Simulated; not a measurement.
**PbO (model cell, started as CsCl type): from the cell to its phonons**

Task: relax PbO (model cell, started as CsCl type), then find its harmonic phonons.

Main program and level: unnamed code; DFT LDA, scalar-relativistic, plane waves, PAW.

Report form: the programs' logs are mostly left out.

The structure was built from a prototype and need not be the compound's stable phase.

### 1. Starting point

It takes space group Pm-3m (No. 221, cubic). Conventional cell: a = 3.110 Å, b = 3.110 Å, c = 3.110 Å, α = 90.00°, β = 90.00°, γ = 90.00°. Nearest to Pb lie 8 O at 2.69 Å. Nearest to O lie 8 Pb at 2.69 Å. Farther neighbours and most contacts between anions are not listed.

### 2. Relaxation, k-mesh 8×8×8

The cell and atoms are relaxed, since residual forces and stress would shift the frequencies.

input.yaml reads:

```yaml
crystal:
  lattice:
    - [3.1103, 0.0, 0.0]
    - [0.0, 3.1103, 0.0]
    - [0.0, 0.0, 3.1103]
  atoms:
    - { symbol: Pb, position: [0.0, 0.0, 0.0] }
    - { symbol: O, position: [0.5, 0.5, 0.5] }
kpoints:
  mp_grid: { grid: [8, 8, 8] }
hamiltonian:
  xc: lda
scf:
  occupations: { method: gaussian, width: 0.02 }
output:
  forces: true
  stress: true
  eigenvalues: true
  write_density: true
  write_potential: true
  elf: true
  volumetric_format: npy
relax:
  adjacent_minimum: "off"
  f_tol: 0.005
  max_steps: 80
  cell: { stress_tol: 0.05 }
```

Started as:

```bash
> dft run input.yaml --threads 4 --pin off --max-ram 7168MiB --backend cpu --events-out ev --progress --plain --runs-dir out
```

It took 2.4 s on 4 threads of Arm Neoverse V2, shared host; peak memory 0.32 GiB.

Relaxation path:

| step | energy less that of the first step (eV) | largest force component (eV/Å) | pressure (GPa) | volume (Å³) |
| --- | --- | --- | --- | --- |
| 1 | 0.0000 | 0.0000 | 1.64 | 30.09 |
| 2 | 0.0073 | 0.0000 | -2.62 | 31.14 |
| 3 | -0.0005 | 0.0000 | -0.06 | 30.49 |
| 4 | -0.0006 | 0.0000 | 0.00 | 30.47 |
| 5* | -0.0021 | 0.0000 | 0.07 | 30.47 |
| 6 | -0.0020 | 0.0000 | 0.00 | 30.49 |
| 7* | -0.0020 | 0.0000 | 0.00 | 30.49 |

Relaxation steps marked * repeat the geometry before them on a plane-wave basis chosen anew for their cell, so energy and pressure can jump there. Relaxation step 2 was tried and not accepted.

The run keeps the 48 symmetry operations that it works with, so distortions that break them were not tested.

| conventional cell, symmetrised | before | after | change |
| --- | --- | --- | --- |
| a (Å) | 3.110 | 3.124 | +0.4 % |
| b (Å) | 3.110 | 3.124 | +0.4 % |
| c (Å) | 3.110 | 3.124 | +0.4 % |
| volume (Å³/atom) | 15.04 | 15.24 | +1.3 % |

The relaxed structure:

```cif
data_structure
_symmetry_space_group_name_H-M 'P 1'
_symmetry_Int_Tables_number 1
_cell_length_a 3.1240
_cell_length_b 3.1240
_cell_length_c 3.1240
_cell_angle_alpha 90.000
_cell_angle_beta 90.000
_cell_angle_gamma 90.000
_cell_volume 30.49
loop_
_atom_site_label
_atom_site_type_symbol
_atom_site_fract_x
_atom_site_fract_y
_atom_site_fract_z
_atom_site_occupancy
Pb1 Pb 0.00000 0.00000 0.00000 1
O2 O 0.50000 0.50000 0.50000 1
```

This step gave:

| Property | Result |
| --- | --- |
| pressure | 0.003525 GPa |
| gap on the k-mesh | 0.4357 eV |
| volume per atom | 15.24 Å³ |
| direct gap on mesh | 0.8216 eV |

Electrostatic potential energy in the ac plane at fractional y = 0.500, with atoms of O within 0.2 Å of it. With pseudopotentials it is smooth inside the atoms' cores, unlike the true potential.

Ten even steps from '_' (-35 eV) to '@' (17 eV):
```
%%%%@@@@@@@@@@@@@@@@@@@@@@@@@@%%
@@@@@@@@@@@@@@@@@@@@@@@@@@@@@@@@
@@@@@@@@@@@@@@@@@@@@@@@@@@@@@@@@
@@@@@@@@@@@@@@@@@@@@@@@@@@@@@@@@
@@@@@@@@@@@@##++==++##@@@@@@@@@@
@@@@@@@@@@##--::..::--##@@@@@@@@
@@@@@@@@@@++::______::++@@@@@@@@
@@@@@@@@@@==..______..==@@@@@@@@
@@@@@@@@@@++::______::++@@@@@@@@
@@@@@@@@@@##--::..::--##@@@@@@@@
@@@@@@@@@@@@##++==++##@@@@@@@@@@
@@@@@@@@@@@@@@@@@@@@@@@@@@@@@@@@
@@@@@@@@@@@@@@@@@@@@@@@@@@@@@@@@
@@@@@@@@@@@@@@@@@@@@@@@@@@@@@@@@
%%%%@@@@@@@@@@@@@@@@@@@@@@@@@@%%
%%%%@@@@@@@@@@@@@@@@@@@@@@@@@@%%
```
Columns run along a (3.1 Å; values clipped at the 3rd and 97th percentile), rows up along c (3.1 Å). Atoms in or near the plane, at fractional coordinates: O at (0.50, 0.50).

ELF in the ac plane at fractional y = 0.500, with atoms of O within 0.2 Å of it. It is the smooth field of the valence electrons, not physical close to the nuclei.

Ten even steps from '0' (0.05) to '9' (0.82):
```
0000000000000000
0000001222100000
0000134666431000
0001368999863100
0003689999986300
0014899989998410
0026999656999620
0026998525899620
0026999656999620
0014899989998410
0003689999986300
0001368999863100
0000134666431000
0000001222100000
0000000000000000
0000000000000000
```
Columns run along a (3.1 Å), rows up along c (3.1 Å). Atoms in or near the plane, at fractional coordinates: O at (0.50, 0.50).

Valence density in the ac plane at fractional y = 0.500, with atoms of O within 0.2 Å of it. It is the smooth field of the valence electrons, not physical close to the nuclei.

Ten even steps from '0' (0.1 e/Å³) to '9' (7.6 e/Å³):
```
0000000000000000
0000000000000000
0000000000000000
0000000000000000
0000001222100000
0000012454210000
0000024787420000
0000025898520000
0000024787420000
0000012454210000
0000001222100000
0000000000000000
0000000000000000
0000000000000000
0000000000000000
0000000000000000
```
Columns run along a (3.1 Å), rows up along c (3.1 Å). Atoms in or near the plane, at fractional coordinates: O at (0.50, 0.50).

In this step the volume went from 15.04 to 15.24 Å³/atom.

### 3. Relaxation, k-mesh 10×10×10

The relaxation is repeated from its end, on the mesh and smearing that suit the cell and gap now reached.

input.yaml, the sections that differ from step 2:

```yaml
crystal:
  lattice:
    - [3.1240326287, 0.0, 0.0]
    - [0.0, 3.1240326287, 0.0]
    - [0.0, 0.0, 3.1240326287]
  atoms:
    - { symbol: Pb, position: [0.0, 0.0, 0.0] }
    - { symbol: O, position: [0.5, 0.5, 0.5] }
kpoints:
  mp_grid: { grid: [10, 10, 10] }
output:
  forces: true
  stress: true
  eigenvalues: true
# hamiltonian, scf, relax: as in step 2
```

Elapsed: 1 s, on 4 threads; peak memory 0.33 GiB; 3.2 s of CPU time.

Little changed from the start: no atom moved by 0.005 Å and no cell edge by 0.1 %.

This step gave:

```
pressure           : 0.01640 GPa
gap on the k-mesh  : 0.2773 eV
direct gap on mesh : 0.3612 eV
```

In this step the volume went from 15.24 to 15.24 Å³/atom.

### 4. Relaxing to small forces for the phonons

Phonons need a cell at rest on their own settings, so the relaxation is repeated with tight tolerances on forces and stress on the k mesh and occupations of the first response run.

input.yaml, the sections that differ from step 3:

```yaml
kpoints:
  mp_grid: { grid: [12, 12, 12] }
scf:
  occupations: { method: fixed }
relax:
  adjacent_minimum: "off"
  f_tol: 0.001
  max_steps: 60
  cell: { stress_tol: 0.01 }
# crystal, hamiltonian, output: as in step 3
```

Wall time 2.3 s (4 threads); peak memory 0.34 GiB.

Little changed from the start: no atom moved by 0.005 Å and no cell edge by 0.1 %.

Numbers from this step:

```yaml
pressure: 6.57e-4 GPa
gap_on_the_k_mesh: 0.07584 eV
volume_per_atom: 15.25 Å³
direct_gap_on_mesh: 0.07584 eV
```

The forces vanish by symmetry and the pressure is 0.001 GPa, within the tolerances set. The cell now holds 15.25 Å³/atom.

### 5. Linear response at the zone centre

The zone centre comes first: it holds the modes that light can see, as far as symmetry allows. No field response is asked.

input.yaml, the sections that differ from step 4:

```yaml
crystal:
  lattice:
    - [3.1241775346, 0.0, 0.0]
    - [0.0, 3.1241775346, 0.0]
    - [0.0, 0.0, 3.1241775346]
  atoms:
    - { symbol: Pb, position: [0.0, 0.0, 0.0] }
    - { symbol: O, position: [0.5, 0.5, 0.5] }
output:
  eigenvalues: true
phonons:
  method: dfpt
# kpoints, hamiltonian, scf: as in step 4
# relax: removed
```

It took 5.2 s on 4 threads; peak memory 0.54 GiB; 18 s of CPU time.

This step gave:

```
sum-rule residual before enforcement                    : 4.01e-4 eV/Å²
point group                                             : m-3m
highest optical mode at the zone centre (no LO-TO term) : -207.9 cm⁻¹
lowest optical zone-centre mode                         : -207.9 cm⁻¹
```

Without the LO-TO term. Patterns of degenerate modes are one choice out of their space. Modes at Γ, with each element's share of the kinetic energy (negative means imaginary):

| mode | frequency (cm⁻¹) | symmetry | Pb % | O % |
| --- | --- | --- | --- | --- |
| 1 | -207.9 | T1u | 7 | 93 |
| 2 | -207.9 | T1u | 7 | 93 |
| 3 | -207.9 | T1u | 7 | 93 |
| 4 | 0.0 | acoustic | 93 | 7 |
| 5 | 0.0 | acoustic | 93 | 7 |
| 6 | 0.0 | acoustic | 93 | 7 |

Displacements in mode 2 (-207.9 cm⁻¹), the largest set to 1:
```
Pb1  0.00  0.00 -0.08
O2   0.00  0.00  1.00
```

Before it was imposed, the acoustic sum rule was missed by 4.0e-4 eV/Å². Small misses are needed for a sound result but don't prove that mesh and cutoff are converged. The lowest optical mode is imaginary, 207.9i cm⁻¹, so the energy falls along it.

### 6. The dispersion

Stability and thermal properties need the whole zone. Linear response on a 4×4×4 q mesh gives force constants as far as a supercell of that size would.

Edit input.yaml of step 5 so:

```diff
@@ -18 +18,8 @@
   method: dfpt
+  qmesh: [4, 4, 4]
+  temperatures: { t_max: 1000, t_step: 50 }
+  qpath:
+    path:
+      - [[0.0, 0.0, 0.0], [0.0, 0.5, 0.0], [0.5, 0.5, 0.0], [0.0, 0.0, 0.0], [0.5, 0.5, 0.5], [0.0, 0.5, 0.0]]
+      - [[0.5, 0.5, 0.5], [0.5, 0.5, 0.0]]
+    npoints: 10
```

The job ended after 2.4 min (4 threads; peak memory 1.3 GiB).

Numbers from this step:

```
sum-rule residual before enforcement                    : 2.66e-5 eV/Å²
lowest frequency on the path                            : -207.9 cm⁻¹
highest frequency on the path or at a solved wavevector : 383.9 cm⁻¹
lowest mode on the q mesh (acoustic modes at Γ apart)   : -207.9 cm⁻¹
```

Frequencies (cm⁻¹) solved at each irreducible wavevector; negative means imaginary. Frequencies by wavevector, by row:

| q in reciprocal lattice units | star | mode 1 | mode 2 | mode 3 | mode 4 | mode 5 | mode 6 |
| --- | --- | --- | --- | --- | --- | --- | --- |
| 0 0 0 | 1 | -207.9 | -207.9 | -207.9 | 0 | 0 | 0 |
| 0 0 0.25 | 6 | -111.2 | -111.2 | 44.5 | 44.5 | 107.7 | 344.6 |
| 0 0 -0.5 | 3 | -62.3 | -62.3 | 137.5 | 137.5 | 150.9 | 367.7 |
| 0 0.25 0.25 | 12 | -177.3 | -94.7 | 47.6 | 93.4 | 101.7 | 307.2 |
| 0 0.25 -0.5 | 12 | -71.2 | 50.5 | 58.8 | 63 | 138 | 263 |
| 0 -0.5 -0.5 | 3 | -205.8 | -205.8 | -129 | -79.6 | 120.7 | 120.7 |
| 0.25 0.25 0.25 | 8 | 31.4 | 31.4 | 65 | 146.7 | 146.7 | 218.6 |
| 0.25 0.25 -0.5 | 12 | -158.3 | -31.2 | 54.6 | 130 | 202 | 236.4 |
| 0.25 -0.5 -0.5 | 6 | 48.7 | 97 | 97 | 192.5 | 192.5 | 208.9 |
| -0.5 -0.5 -0.5 | 1 | 101.3 | 101.3 | 101.3 | 281.1 | 281.1 | 281.1 |

Interpolated from a 4×4×4 q mesh, without the LO-TO term. Phonon branches along the path, in cm⁻¹:

| point | branch 1 | branch 2 | branch 3 | branch 4 | branch 5 | branch 6 |
| --- | --- | --- | --- | --- | --- | --- |
| Γ | -208 | -208 | -208 | 0 | 0 | 0 |
| halfway | -111 | -111 | 44 | 44 | 108 | 345 |
| X | -62 | -62 | 138 | 138 | 151 | 368 |
| halfway | -71 | 51 | 59 | 63 | 138 | 263 |
| M | -206 | -206 | -129 | -80 | 121 | 121 |
| halfway | -177 | -95 | 48 | 93 | 102 | 307 |
| Γ | -208 | -208 | -208 | 0 | 0 | 0 |
| halfway | 31 | 31 | 65 | 147 | 147 | 218 |
| R | 101 | 101 | 101 | 281 | 281 | 281 |
| halfway | -158 | -31 | 55 | 130 | 202 | 236 |
| X | -62 | -62 | 138 | 138 | 151 | 368 |
| jump to R | 101 | 101 | 101 | 281 | 281 | 281 |
| halfway | 49 | 97 | 97 | 192 | 192 | 209 |
| M | -206 | -206 | -129 | -80 | 121 | 121 |

The phonon density of states has structure finer than the step of the table below, so its rows give means over 20 cm⁻¹, whole bins alone (the curve runs from -208 to 388 cm⁻¹). Peaks (cm⁻¹: height): -137.5: 0.0160, -62.5: 0.0220, 52.5: 0.0269, 97.5: 0.0228, 127.5: 0.0433.

Tetrahedra on a 20×20×20 mesh, mean over bins of 5 cm-1. Interpolated from a 4×4×4 q mesh. Phonon density of states against wavenumber; means over each step:

| wavenumber (cm⁻¹) | phonon density of states (1/cm⁻¹/cell) |
| --- | --- |
| -180 | 0.00348 |
| -160 | 0.00966 |
| -140 | 0.0146 |
| -120 | 0.00942 |
| -100 | 0.00881 |
| -80 | 0.0151 |
| -60 | 0.0185 |
| -40 | 0.00880 |
| -20 | 0.00428 |
| 0 | 0.00422 |
| 20 | 0.00646 |
| 40 | 0.0152 |
| 60 | 0.0223 |
| 80 | 0.0162 |
| 100 | 0.0197 |
| 120 | 0.0298 |
| 140 | 0.0231 |
| 160 | 0.00894 |
| 180 | 0.00749 |
| 200 | 0.00727 |
| 220 | 0.00749 |
| 240 | 0.00884 |
| 260 | 0.00737 |
| 280 | 0.00674 |
| 300 | 0.00522 |
| 320 | 0.00399 |
| 340 | 0.00315 |
| 360 | 0.00259 |

The partial phonon density of states has structure finer than the step of the table below, so its rows give means over 20 cm⁻¹, whole bins alone (the curve runs from -218 to 405 cm⁻¹). Peaks (cm⁻¹: height): O -155.2: 0.0141, 52.5: 0.00747, 123.0: 0.00899, 193.5: 0.00834, 228.8: 0.0105, 295.4: 0.00731; Pb -65.1: 0.0198, 52.5: 0.0211, 95.6: 0.0167, 126.9: 0.0314.

Phonopy on the run's constants, 19x19x19 mesh, Gaussian sigma 4.5 cm-1. Interpolated from a 4×4×4 q mesh. Partial phonon density of states against wavenumber; means over each step; values in 1/cm⁻¹/cell:

| wavenumber (cm⁻¹) | O | Pb |
| --- | --- | --- |
| -200 | 8.3e-4 | 5.7e-5 |
| -180 | 0.00348 | 3.4e-4 |
| -160 | 0.00975 | 0.00102 |
| -140 | 0.0115 | 0.00181 |
| -120 | 0.00739 | 0.00169 |
| -100 | 0.00603 | 0.00274 |
| -80 | 0.00481 | 0.0109 |
| -60 | 0.00238 | 0.0166 |
| -40 | 0.00180 | 0.00831 |
| -20 | 0.00122 | 0.00296 |
| 0 | 1.8e-4 | 8.2e-4 |
| 20 | 0.00119 | 0.00462 |
| 40 | 0.00356 | 0.0116 |
| 60 | 0.00565 | 0.0165 |
| 80 | 0.00444 | 0.0131 |
| 100 | 0.00498 | 0.0148 |
| 120 | 0.00758 | 0.0230 |
| 140 | 0.00756 | 0.0153 |
| 160 | 0.00670 | 0.00190 |
| 180 | 0.00656 | 5.7e-4 |
| 200 | 0.00723 | 4.6e-4 |
| 220 | 0.00736 | 2.1e-4 |
| 240 | 0.00860 | 2.2e-4 |
| 260 | 0.00714 | 1.4e-4 |
| 280 | 0.00601 | 1.3e-4 |
| 300 | 0.00565 | 1.5e-4 |
| 320 | 0.00356 | 8.4e-5 |
| 340 | 0.00329 | 7.3e-5 |
| 360 | 0.00258 | 5.1e-5 |
| 380 | 9.1e-4 | 2.3e-5 |

Second derivatives of the energy by pair, one row for each kind of neighbour of each atom listed. Each entry sums the pair over the periodic images of the supercell that the q mesh stands for, and in a polar crystal it holds the long-range dipole part too. Force constants by pair, by row:

| atom | neighbour | distance (Å) | third of the trace (eV/Å²) | along the pair's line (eV/Å²) |
| --- | --- | --- | --- | --- |
| Pb1 | itself | 0 | 4.256 | – |
| Pb1 | O | 2.706 | 0.0417 | 0.8174 |
| Pb1 | Pb | 3.124 | -0.565 | -3.6 |
| Pb1 | Pb | 4.418 | -0.055 | -0.6115 |
| Pb1 | O | 5.181 | 0.0188 | 0.2601 |
| Pb1 | Pb | 5.411 | -0.1228 | -0.4761 |
| Pb1 | Pb | 6.248 | -0.0715 | -0.3053 |
| Pb1 | O | 6.809 | 0.0349 | 0.1396 |
| Pb1 | Pb | 6.986 | -0.043 | -0.1353 |
| O2 | itself | 0 | 1.461 | – |
| O2 | Pb | 2.706 | 0.0417 | 0.8174 |
| O2 | O | 3.124 | -0.0512 | -0.6729 |
| O2 | O | 4.418 | 0.0512 | -0.2866 |
| O2 | Pb | 5.181 | 0.0188 | 0.2601 |
| O2 | O | 5.411 | -0.3575 | -1.087 |
| O2 | O | 6.248 | -0.0262 | -0.265 |
| O2 | Pb | 6.809 | 0.0349 | 0.1396 |
| O2 | O | 6.986 | -0.0181 | -0.0956 |

Symmetry leaves 10 wavevectors to solve. The lowest mode among them, the acoustic zeros apart, lies at Γ and is imaginary, 207.9i cm⁻¹, so the energy falls along it.

### 7. Isotope substitution, element O, natural mass 15.999 amu

An isotope changes the mass and not the force constants, so no new electronic calculation is needed; the shifts show which modes move this element.

The same force constants with the mass of O changed from 15.999 to 17.999 u (phonopy, no LO-TO term). Both lists are sorted by frequency; levels can cross, so a row need not hold one and the same mode. Modes under 3 cm⁻¹ are left out. Isotope shifts, by row:

| q | rank | natural mass (cm⁻¹) | changed mass (cm⁻¹) |
| --- | --- | --- | --- |
| 0 0 0 | 1 | -207.9 | -196.9 |
| 0 0 0 | 2 | -207.9 | -196.9 |
| 0 0 0 | 3 | -207.9 | -196.9 |
| 0 0 0.25 | 1 | -111.2 | -107.2 |
| 0 0 0.25 | 2 | -111.2 | -107.2 |
| 0 0 0.25 | 3 | 44.51 | 43.51 |
| 0 0 0.25 | 4 | 44.51 | 43.51 |
| 0 0 0.25 | 5 | 107.7 | 107.4 |
| 0 0 0.25 | 6 | 344.6 | 325.6 |
| 0 0 -0.5 | 1 | -62.28 | -62.28 |
| 0 0 -0.5 | 2 | -62.28 | -62.28 |
| 0 0 -0.5 | 3 | 137.5 | 129.6 |
| 0 0 -0.5 | 4 | 137.5 | 129.6 |
| 0 0 -0.5 | 5 | 150.9 | 150.9 |
| 0 0 -0.5 | 6 | 367.7 | 346.7 |
| 0 0.25 0.25 | 1 | -177.3 | -168.2 |
| 0 0.25 0.25 | 2 | -94.71 | -92.45 |
| 0 0.25 0.25 | 3 | 47.63 | 46 |
| 0 0.25 0.25 | 4 | 93.38 | 92.81 |
| 0 0.25 0.25 | 5 | 101.7 | 101.5 |
| 0 0.25 0.25 | 6 | 307.2 | 290.1 |

A mode of this element alone would shift by -5.72 %.

### 8. Another isotope, element Pb, natural mass 207.2 amu

The same for Pb, from 207.20 to 203.97 u.

A mode of this element alone would shift by +0.79 %.

### 9. Results

| Property | Result |
| --- | --- |
| space group after relaxation (within 0.01 Å) | Pm-3m |
| volume per atom | 15.2 Å³ |
| gap on the k-mesh | 0.0758 eV |
| highest optical mode at the zone centre (no LO-TO term) | -208 cm⁻¹ |
| lowest optical zone-centre mode | -208 cm⁻¹ |
| lowest mode on the q mesh (acoustic modes at Γ apart) | -208 cm⁻¹ |
| highest frequency on the path or at a solved wavevector | 384 cm⁻¹ |
| imaginary modes on the 4×4×4 q mesh | yes |

Modes are clearly imaginary (beyond 10i cm⁻¹) at 7 of the 10 irreducible wavevectors, most at Γ (207.9i cm⁻¹), so this structure is not a minimum of the energy. Without the field, the optical modes at Γ form one degenerate level at -208 cm⁻¹ (negative means imaginary). Where the field response was not run the interpolation lacks the dipole term, so the LO-TO splitting is missing from branches, density of states and sums. Spin-orbit coupling is left out, which can matter for the heavy elements here. The starting cell was built on a prototype and not taken from a measurement, so the phase need not exist. These are harmonic frequencies at zero temperature: anharmonic shifts, linewidths and thermal expansion are left out.

[Logs are printed without paths, hosts, clocks, repeated set-up lines and the standing remarks that a program may print on its own settings, such as how far it seeks lower states.]

[Hosts, paths, dates, database ids (printed as entryN), source tags and the programs' standing remarks are cut or masked in the printed files.]
